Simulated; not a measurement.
# Ba3EuAl16 (Eu on 25 % of the Ba sites, one arrangement): unfolded bands, part 3 of 3

How much of the parent's band structure survives the second element in Ba3EuAl16 (Eu on 25 % of the Ba sites, one arrangement)? Spin–orbit coupling is left out of the bands unless a step names it.

DFT, PBE+U, plane-wave PAW, default files, scalar-relativistic (the session's first sound run).

So far: The structure; Relaxation; Unfolding onto the small cell.

The structure was built from a prototype and need not be the compound's stable phase.

## 3. Unfolding onto the small cell (continued)

Window up to 2.5 eV. Shell moments, by row:

| element | shell | occupied states an atom | centre of occupied part (eV) | rms width of occupied part (eV) | centre up to the window's top (eV) | rms width up to the window's top (eV) |
| --- | --- | --- | --- | --- | --- | --- |
| Al | 3s | 0.9365 | -5.295 | 2.421 | -3.408 | 3.655 |
| Al | 3p | 2.339 | -3.646 | 3.897 | -2.247 | 4.024 |
| Ba | 5s | 1.801 | -27.57 | 0.07248 | -27.57 | 0.07248 |
| Ba | 6s | 0.4013 | -6.851 | 6.121 | -4.347 | 6.406 |
| Ba | 5p | 5.573 | -12.99 | 0.1303 | -12.99 | 0.1303 |
| Ba | 6p | 0.3454 | -4.613 | 2.458 | -3.971 | 2.984 |
| Eu | 6s | 0.3337 | -5.126 | 3.526 | -2.113 | 4.178 |
| Eu | 5p | 5.858 | -18.41 | 1.169 | -18.41 | 1.169 |
| Eu | 6p* | 1.384 | -2.063 | 1.89 | 0.8635 | 1.778 |
| Eu | 5d | 1.652 | -3.139 | 3.047 | -0.5561 | 3.089 |
| Eu | 4f | 6.979 | -2.312 | 0.2976 | -2.29 | 0.4117 |

Shapes are the site's partial DOS without matrix elements, which overweights lines from ligand s bands. Emission peaks, by row:

| line | energy (eV) | height (%) |
| --- | --- | --- |
| Al K-beta | -13 | 5.242 |
| Al K-beta | -1.7 | 100 |
| Al K-beta, E along x | -13 | 5.186 |
| Al K-beta, E along x | -6.25 | 26 |
| Al K-beta, E along x | -1.75 | 93.96 |
| Al K-beta, E along y | -13 | 5.186 |
| Al K-beta, E along y | -6.25 | 26 |
| Al K-beta, E along y | -1.75 | 93.96 |
| Al K-beta, E along z | -1.6 | 113.2 |
| Al L2,3 | -13.05 | 5.064 |
| Al L2,3 | -6.25 | 100 |
| Al L2,3 | -4.45 | 91.86 |
| Al L2,3 | -0.4 | 27.93 |

Table of broadened DOS, unweighted empty DOS by E, zero at the Fermi level; read off at these points:

E (eV), broadened DOS, unweighted empty DOS (states/eV/cell) and a bar:
```
    -0.93        0.0 
    -0.82        0.0 
    -0.62        0.0 
    -0.53        0.1 
    -0.42        0.3 #
    -0.23        1.2 ###
    -0.12        2.0 ####
    -0.03        3.1 #######
     0.17        5.5 ############
     0.28        6.7 ##############
     0.38        7.7 #################
     0.57        9.2 ####################
     0.68        9.7 #####################
     0.78       10.1 ######################
     0.97       10.7 #######################
     1.07       11.0 ########################
     1.18       11.5 #########################
     1.38       12.8 ############################
     1.48       13.4 #############################
     1.57       13.7 ##############################
     1.68       13.8 ##############################
     1.77       13.7 ##############################
     1.88       13.4 #############################
```

Recipe: projected DOS times atomic cross section and asymmetry factor (linear light, 10° from the polarisation), occupied states only, Fermi edge at 20 K, a Lorentzian width of 0.1 eV growing by 0.08 eV per eV of binding energy, and a resolution of 0.6 eV. Curves are cut 10 eV under the photon energy, above any shell that the free atom's threshold puts out of reach, or at the lower edge of the window: 11.2 eV at 21.2 eV, 29.4 eV at 150 eV, 29.4 eV at 1486.7 eV and 29.4 eV at 5950 eV. A star in tables and legends marks shells that hold the states left over by the projection (1.4 % of the filled ones), a stand-in for orbitals that the files don't project on. Matrix elements of the solid and inelastic losses aren't modelled, nor non-dipole terms, which matter above 3 keV.

Share of each shell in the spectrum's area (%), by photon energy:

| shell | 21.2 eV | 150 eV | 1486.7 eV | 5950 eV |
| --- | --- | --- | --- | --- |
| Al 3s | 33.4 | 11.6 | 9.6 | 6.5 |
| Al 3p | 9.6 | 16.5 | 1.8 | 0.2 |
| Ba 5s | 0.0 | 5.5 | 12.1 | 21.3 |
| Ba 5p | 0.0 | 6.2 | 37.9 | 45.0 |
| Eu 5p | 0.0 | 1.7 | 16.7 | 23.7 |
| Eu 6p* | 2.0 | 0.0 | 0.1 | 0.2 |
| Eu 5d | 35.6 | 0.0 | 1.3 | 0.6 |
| Eu 4f | 18.0 | 58.2 | 20.0 | 1.7 |

The largest force component on a free atom is 0.009 eV/Å, so the atoms are at rest for these settings too. At the Fermi level the DOS is 5.62 states/eV a cell, and on the broadened curves Al 3p holds 65 % of the total there.

## 4. With PBEsol

This step: DFT, PBEsol+U, plane-wave PAW, default files, scalar-relativistic.

The run is repeated with PBEsol on the same cell, to see how much the levels hang on the functional.

File input.yaml:

```yaml
crystal:
  lattice:
    - [4.5064342557, -4.5064342557, 0.0]
    - [-2.2532171278, -6.7596513835, 5.6571461637]
    - [-6.7596513835, -2.2532171278, -5.6571461637]
  atoms:
    - { symbol: Eu, position: [0.5, 0.75, 0.75], spin: 7.0 }
    - { symbol: Ba, position: [0.0, 0.5002566063, 0.5002566063] }
    - { symbol: Ba, position: [0.5, 0.25, 0.25] }
    - { symbol: Ba, position: [0.0, -0.0002566063, -0.0002566063] }
    - { symbol: Al, position: [0.8816244077, 0.3683755923, 0.1316244077] }
    - { symbol: Al, position: [0.3822945656, 0.1154841575, 0.8800732887] }
    - { symbol: Al, position: [0.8830659914, 0.8669340086, 0.6330659914] }
    - { symbol: Al, position: [0.3822945656, 0.6199267113, 0.3845158425] }
    - { symbol: Al, position: [0.1183755923, 0.1316244077, 0.3683755923] }
    - { symbol: Al, position: [0.6177054344, 0.8800732887, 0.1154841575] }
    - { symbol: Al, position: [0.1169340086, 0.6330659914, 0.8669340086] }
    - { symbol: Al, position: [0.6177054344, 0.3845158425, 0.6199267113] }
    - { symbol: Al, position: [0.0002976235, 0.8751617109, 0.3759724699] }
    - { symbol: Al, position: [0.4994868646, 0.6248382891, 0.1240275301] }
    - { symbol: Al, position: [-0.0002976235, 0.3759724699, 0.8751617109] }
    - { symbol: Al, position: [0.5005131354, 0.1240275301, 0.6248382891] }
    - { symbol: Al, position: [0.5005131354, 0.8751617109, 0.3759724699] }
    - { symbol: Al, position: [-0.0002976235, 0.6248382891, 0.1240275301] }
    - { symbol: Al, position: [0.4994868646, 0.3759724699, 0.8751617109] }
    - { symbol: Al, position: [0.0002976235, 0.1240275301, 0.6248382891] }
magnetization:
  spin_polarized: true
kpoints:
  mp_grid: { grid: [6, 6, 6] }
scf:
  occupations: { method: fermi_dirac, width: 0.05 }
  n_extra_bands: 23
hamiltonian:
  xc: pbesol
  pseudopotentials: { kind: paw }
  hubbard: [{ species: Eu, l: f, u_eff: 6 }]
output:
  forces: true
  stress: true
  eigenstates:
    kpoints:
      - [0.0, 0.0, 0.0]
      - [0.0, -0.08333333, -0.08333333]
      - [0.0, -0.16666667, -0.16666667]
      - [0.0, -0.25, -0.25]
      - [0.0, -0.33333333, -0.33333333]
      - [0.0, -0.41666667, -0.41666667]
      # [... 33 more points ...]
      - [0.35056667, 0.32471667, -0.02585]
      - [0.42068, 0.28966, -0.13102]
    e_range: [-9.0, 4.0]
    unfold: { supercell_matrix: [[-1, 1, 0], [-1, 0, -2], [-1, -2, -2]] }
```

Launch:

```
dft run input.yaml --threads 8 --pin off --max-ram 12288MiB --backend cpu --events-out ev --progress --plain --runs-dir out
```

Numbers of over 12 decimals in the logs are rounded to 6 here.

What it wrote:

```text
[...]
Crystal: 20 atoms, lattice volume = 459.540 Å³
Basis set: ecut = 420 eV, 8977 PW (Γ), exchange–correlation on 90×128×128 points (8 copies of the dense FFT grid, shifted against one another)
Bands: 76, of which v1, the nominal top of the filled ones, is band 48 counted from 1 (47 counted from 0)
Symmetry: 8 space group operations
[...]
k-points: 46 of 216
[...]
SCF iter   1: F=—  HF=-34650.468613 eV  |F-HF|=—  |Δ(HF+E_count)|=         —  Δρ=1.67e-2 (↑1.67e-2 ↓1.48e-2)  dr2=1.22e1  dr2_m=3.71e-1  M=6.867 μB ∫|m|=6.984 μB  β_m=0.30  ethr=3.10e-3  ⟨swp⟩=9.2  Hψ=41900  notcnv=0  defer=608
[...]
SCF iter   8: F=—  HF=-34649.666474 eV  |F-HF|=—  |Δ(HF+E_count)|=   1.27e-5  Δρ=1.17e-5 (↑1.17e-5 ↓9.31e-6)  dr2=2.90e-6  dr2_m=9.42e-8  M=7.051 μB ∫|m|=7.334 μB  β_m=0.98  ethr=4.87e-8  ⟨swp⟩=2.0  Hψ=11243  notcnv=0
Bands: 71, of which v1, the nominal top of the filled ones, is band 48 counted from 1 (47 counted from 0)
[...]
SCF iter   6: F=-34649.666481 eV  HF=-34649.666481 eV  |F-HF|=1.19e-9  |Δ(HF+E_count)|=   1.21e-8  Δρ=4.57e-7 (↑4.26e-7 ↓4.57e-7)  dr2=4.62e-9  dr2_m=1.29e-10  M=7.051 μB ∫|m|=7.334 μB  ethr=1.05e-10  ⟨swp⟩=10.5  Hψ=32703  notcnv=0
SCF 1 converged in 6 iterations: F = -34649.666481 eV  dr2 = 4.62e-9
[...]
SCF converged after 14 iterations (8 of them in the search for the orbital order of the open f shells)
Magnetization: 7.0511 μB (51.0255 up, 43.9745 down)
Absolute magnetization: 7.3357 μB (∫|ρ↑−ρ↓|, with the PAW one-centre terms)
[...]
Per-site moments (μB) at R_I (Å): [(6.952250, 1.413853), (-0.000601995, 1.421991), (-0.000330382, 1.425830), (-0.000601995, 1.421991), (-0.00101978, 1.104952), (-0.00381955, 1.098697), (-0.00520687, 1.091496), (-0.00381955, 1.098697), (-0.00101978, 1.104952), (-0.00381955, 1.098697), (-0.00520687, 1.091496), (-0.00381955, 1.098697), (-0.00393455, 1.109862), (-0.00393455, 1.109862), (-0.00393455, 1.109862), (-0.00393455, 1.109862), (-0.00393455, 1.109862), (-0.00393455, 1.109862), (-0.00393455, 1.109862), (-0.00393455, 1.109862)]
Free energy (F): -34649.666481 eV
[...]
Internal energy: -34649.620495 eV  (E = F + TS)
E sigma→0 (E₀):  -34649.643488 eV
Entropy (-TS):   -0.045986 eV (-2.299 meV/atom)
Fermi energy:    7.494211 eV
[...]
--- Forces (eV/Å), atoms counted from 1 ---
  atom   1  Eu    -0.00000000     0.00000000     0.00000000
  atom   2  Ba    -0.00859627    -0.00859627     0.00000000
  atom   3  Ba     0.00000000    -0.00000000     0.00000000
  atom   4  Ba     0.00859627     0.00859627     0.00000000
  atom   5  Al    -0.00000000     0.00000000    -0.02118892
  atom   6  Al     0.00225315     0.00225315    -0.01911124
  atom   7  Al    -0.00000000     0.00000000    -0.01470779
  atom   8  Al    -0.00225315    -0.00225315    -0.01911124
  atom   9  Al     0.00000000    -0.00000000     0.02118892
  atom  10  Al     0.00225315     0.00225315     0.01911124
  atom  11  Al     0.00000000    -0.00000000     0.01470779
  atom  12  Al    -0.00225315    -0.00225315     0.01911124
  atom  13  Al    -0.00163985     0.00070568     0.00131299
  atom  14  Al    -0.00070568     0.00163985    -0.00131299
  atom  15  Al     0.00070568    -0.00163985    -0.00131299
  atom  16  Al     0.00163985    -0.00070568     0.00131299
  atom  17  Al     0.00070568    -0.00163985     0.00131299
  atom  18  Al     0.00163985    -0.00070568    -0.00131299
  atom  19  Al    -0.00163985     0.00070568    -0.00131299
  atom  20  Al    -0.00070568     0.00163985     0.00131299
  max |Σ_I F_I| component: 5.64e-18 eV/Å
--- Stress (GPa, compression-positive) ---
       -1.187560       0.101460      -0.000000
        0.101460      -1.187560       0.000000
       -0.000000       0.000000      -1.434605
  P = ⅓ Tr σ = -1.2699 GPa (-12.699 kbar)
--- Band table (eV; the first three rows and the last of 92) ---
  k-point 0 ↑: bands = [... 44 lower, 6.1769, 6.2669, 6.3633, 6.3686, 6.4392, 6.4789, 6.9217, 7.9529, ... 19 higher]
  k-point 1 ↑: bands = [... 44 lower, 6.1434, 6.1458, 6.2576, 6.3120, 6.6469, 7.0288, 7.1354, 7.8835, ... 19 higher]
  k-point 2 ↑: bands = [... 44 lower, 5.8058, 5.9578, 5.9907, 6.5073, 6.7532, 7.2848, 7.4537, 7.6330, ... 19 higher]
  k-point 45 ↓: bands = [... 44 lower, 7.9068, 7.9180, 7.9918, 8.2878, 8.3314, 8.6992, 8.8444, 8.8768, ... 19 higher]
Occupation matrices written to <dir>
```

Elapsed: 94 s, on 8 threads of AMD EPYC 7B13 (Zen 3), shared host; peak memory 3.8 GiB.

This step gave:

```
free energy             : -34649.6665 eV
energy at zero smearing : -34649.6435 eV
smearing term TS        : 0.04599 eV
Fermi energy            : 7.494 eV
magnetization           : 7.051 μB
absolute magnetization  : 7.336 μB
pressure                : -1.270 GPa
```

A(k,E), total, spin up over k along the path and E. Zero: Fermi level.

Ten even steps from '_' (0.04 eV⁻¹) to '@' (4.80 eV⁻¹), each cell a mean:
```
....::::--::::::::....::..__....______::........--::--..__..
::..::::++::______::--::::::--______::::..::::::--::==--::--
____..====--::::::----------==..____==..________..--++**==::
____--++....::::--..____..::----..==::::________..==--####++
--==::......::--::__________..==**==::::----::::====--++++++
++::..__............____..::....::..__..==++++**------::::--
..::::____________..::::..__..::--------....::--::::--::::==
::==::______________________..--++--::::--::::__..----==--..
::::--==::..................--------::::::::....::..::--==--
::::::--++++======++++++==--==--::--==--::::--==++====--==++
%%****++**####++++++++++##%%**======++++**%%%%@@@@%%++++==++
::--........::----------::::......::------::::::....::......
__..::..________....______::::::::::......__..______....____
------==::..____________....::::::::::::::--..________..____
::::::------::......__..::::..__________::::..__________....
______..::==++++++++++==::____________::____..__________....
____________..::::------..__________..________..____________
______________..::::::::--::______..____________..__....::..
____________....________..--==----..______________....____::
__________..________________....::..____________________..::
________::________________________....____________....::..__
____....____________________________....______..::....______
```
Columns: k along the path (Å⁻¹) from 0 to 3.85 (not evenly spaced); rows upwards: E (eV) from -8.7 to 3.59.

Peaks of A(k,E) at the labelled points: for each region the eleven nearest the zero at most, each over 6 % of that point's highest, and the highest may be left out; weight and spread sum the levels within three half widths or 0.3 eV, so near peaks share levels. Peaks of the spectral function, the first 40 of 45 rows:

| point | weight on | E (eV) | A (1/eV) | weight near the peak | rms spread of levels (eV) |
| --- | --- | --- | --- | --- | --- |
| Γ | total | -4.22 | 6.03 | 3.938 | 0.053 |
| Γ | total | -2.26 | 9.334 | 5.806 | 0.046 |
| Γ | total | -1.48 | 3.687 | 1.999 | 0.098 |
| Γ | total | -0.54 | 3.604 | 2.045 | 0.088 |
| Γ | total | 0.68 | 7.786 | 5.913 | 0.151 |
| Γ | total | 2.96 | 2.978 | 2.4 | 0.188 |
| X | total | -6.32 | 3.559 | 2.039 | 0.032 |
| X | total | -5.12 | 7.296 | 5.948 | 0.153 |
| X | total | -3 | 3.628 | 2.004 | 0.066 |
| X | total | -2.26 | 3.918 | 4.638 | 0.244 |
| X | total | -1.88 | 5.049 | 5.651 | 0.267 |
| X | total | 1.02 | 2.902 | 2.073 | 0.157 |
| X | total | 1.86 | 5.121 | 3.847 | 0.112 |
| X | total | 3.4 | 2.979 | 2.174 | 0.12 |
| P | total | -6.28 | 3.57 | 2 | 0.022 |
| P | total | -5.26 | 9.372 | 5.986 | 0.055 |
| P | total | -2.7 | 4.101 | 3.488 | 0.222 |
| P | total | -1.78 | 6.595 | 5.47 | 0.24 |
| P | total | -0.08 | 3.052 | 1.973 | 0.095 |
| P | total | 2.46 | 5.906 | 3.865 | 0.081 |
| P | total | 3.28 | 3.43 | 2.333 | 0.175 |
| N | total | -7 | 5.945 | 3.975 | 0.056 |
| N | total | -3.84 | 3.845 | 3.902 | 0.217 |
| N | total | -2.28 | 2.973 | 1.766 | 0.096 |
| N | total | -1.34 | 3.822 | 2.037 | 0.035 |
| N | total | -0.4 | 7.713 | 5.949 | 0.125 |
| N | total | 1.06 | 8.618 | 5.946 | 0.081 |
| M | total | -8.18 | 3.234 | 1.989 | 0.016 |
| M | total | -6.64 | 3.245 | 1.985 | 0.012 |
| M | total | -2.14 | 9.014 | 7.708 | 0.152 |
| M | total | -0.44 | 5.122 | 3.932 | 0.119 |
| M | total | 0.9 | 6.908 | 4.062 | 0.037 |
| M | total | 1.76 | 5.413 | 3.937 | 0.123 |
| M | total | 2.52 | 3.864 | 3.102 | 0.306 |
| M | total | 3.36 | 6.164 | 5.954 | 0.276 |
| S | total | -7.24 | 3.231 | 2.008 | 0.077 |
| S | total | -6.6 | 3.457 | 3.078 | 0.294 |
| S | total | -4.74 | 3.062 | 1.991 | 0.082 |
| S | total | -2.04 | 4.446 | 5.811 | 0.349 |
| S | total | -1.42 | 5.892 | 4.944 | 0.231 |

Levels are drawn here with a half width of 0.2 eV, so heights of A(k,E) don't compare between steps with other widths.

## 5. Summary of results

```
least gap of the main run, on its meshes and path                                                       : under 0.05 eV or none
weight of the stored levels near the edges (6 eV each way at most) held by levels of under half a state : 20 %, in 14.8 levels a point
strongest listed peak within 13 eV of the zero, at 1486.7 eV                                            : 2.3 eV binding, mostly Eu 4f
strongest listed peak within 13 eV of the zero, at 21.2 eV                                              : 2.2 eV binding, mostly Eu 4f
Eu 4f centre of the filled part                                                                         : -2.31 eV (7.0 states an atom)
```

In Ba3EuAl16 (Eu on 25 % of the Ba sites, one arrangement), 68 % of the unfolded weight of the stored levels near the edges (6 eV each way at most) lies in levels of weight 0.8 or more, which follow one band of the small cell, and 20 % in levels under 0.5 (counting the strongest levels, 40 or so a point); close or degenerate levels can share a band's weight without a visible splitting, and the cell has no clear gap on its mesh. At 21.2 eV the valence spectrum has its highest listed peaks within 10.8 eV at 2.2 eV (Eu 4f), 4.3 eV (Al 3s) and 6.2 eV (Al 3s). At 1486.7 eV the valence spectrum has its highest listed peak within 13 eV at 2.3 eV (Eu 4f). The shell named is the one with most of the intensity, cross sections included, not always the one with most states there. In the main run, from 1486.7 eV towards hard X-rays the Ba 5s share grows by 9 points, as its cross section falls more slowly with photon energy than those of the shells it gains on. The state is magnetic, reached from one typed start; no other magnetic start was tried. Band theory can't give the multiplets or the screened and unscreened peaks that open f shells show in photoemission, so the f part is a rough guide. Spin–orbit coupling is left out, which matters for the heavy atoms here. Point labels of the unfolded spectra are those of the small cell's ideal zone; band tables of other cells use their own zones, and a strained cell shifts the points a little. In an ordered cell, fractional weights come from the new period, which folds the small cell's bands onto each other and mixes them.

[Logs are printed without paths, hosts, clocks, repeated set-up lines and the standing remarks that a program may print on its own settings, such as how far it seeks lower states.]

[Hosts, paths, dates, database ids (printed as entryN), source tags and the programs' standing remarks are cut or masked in the printed files.]

[Maps of the electrostatic potential energy from the program leave out the sawtooth potential of an applied field or a dipole correction, so their vacuum need not be flat; work functions include it.]
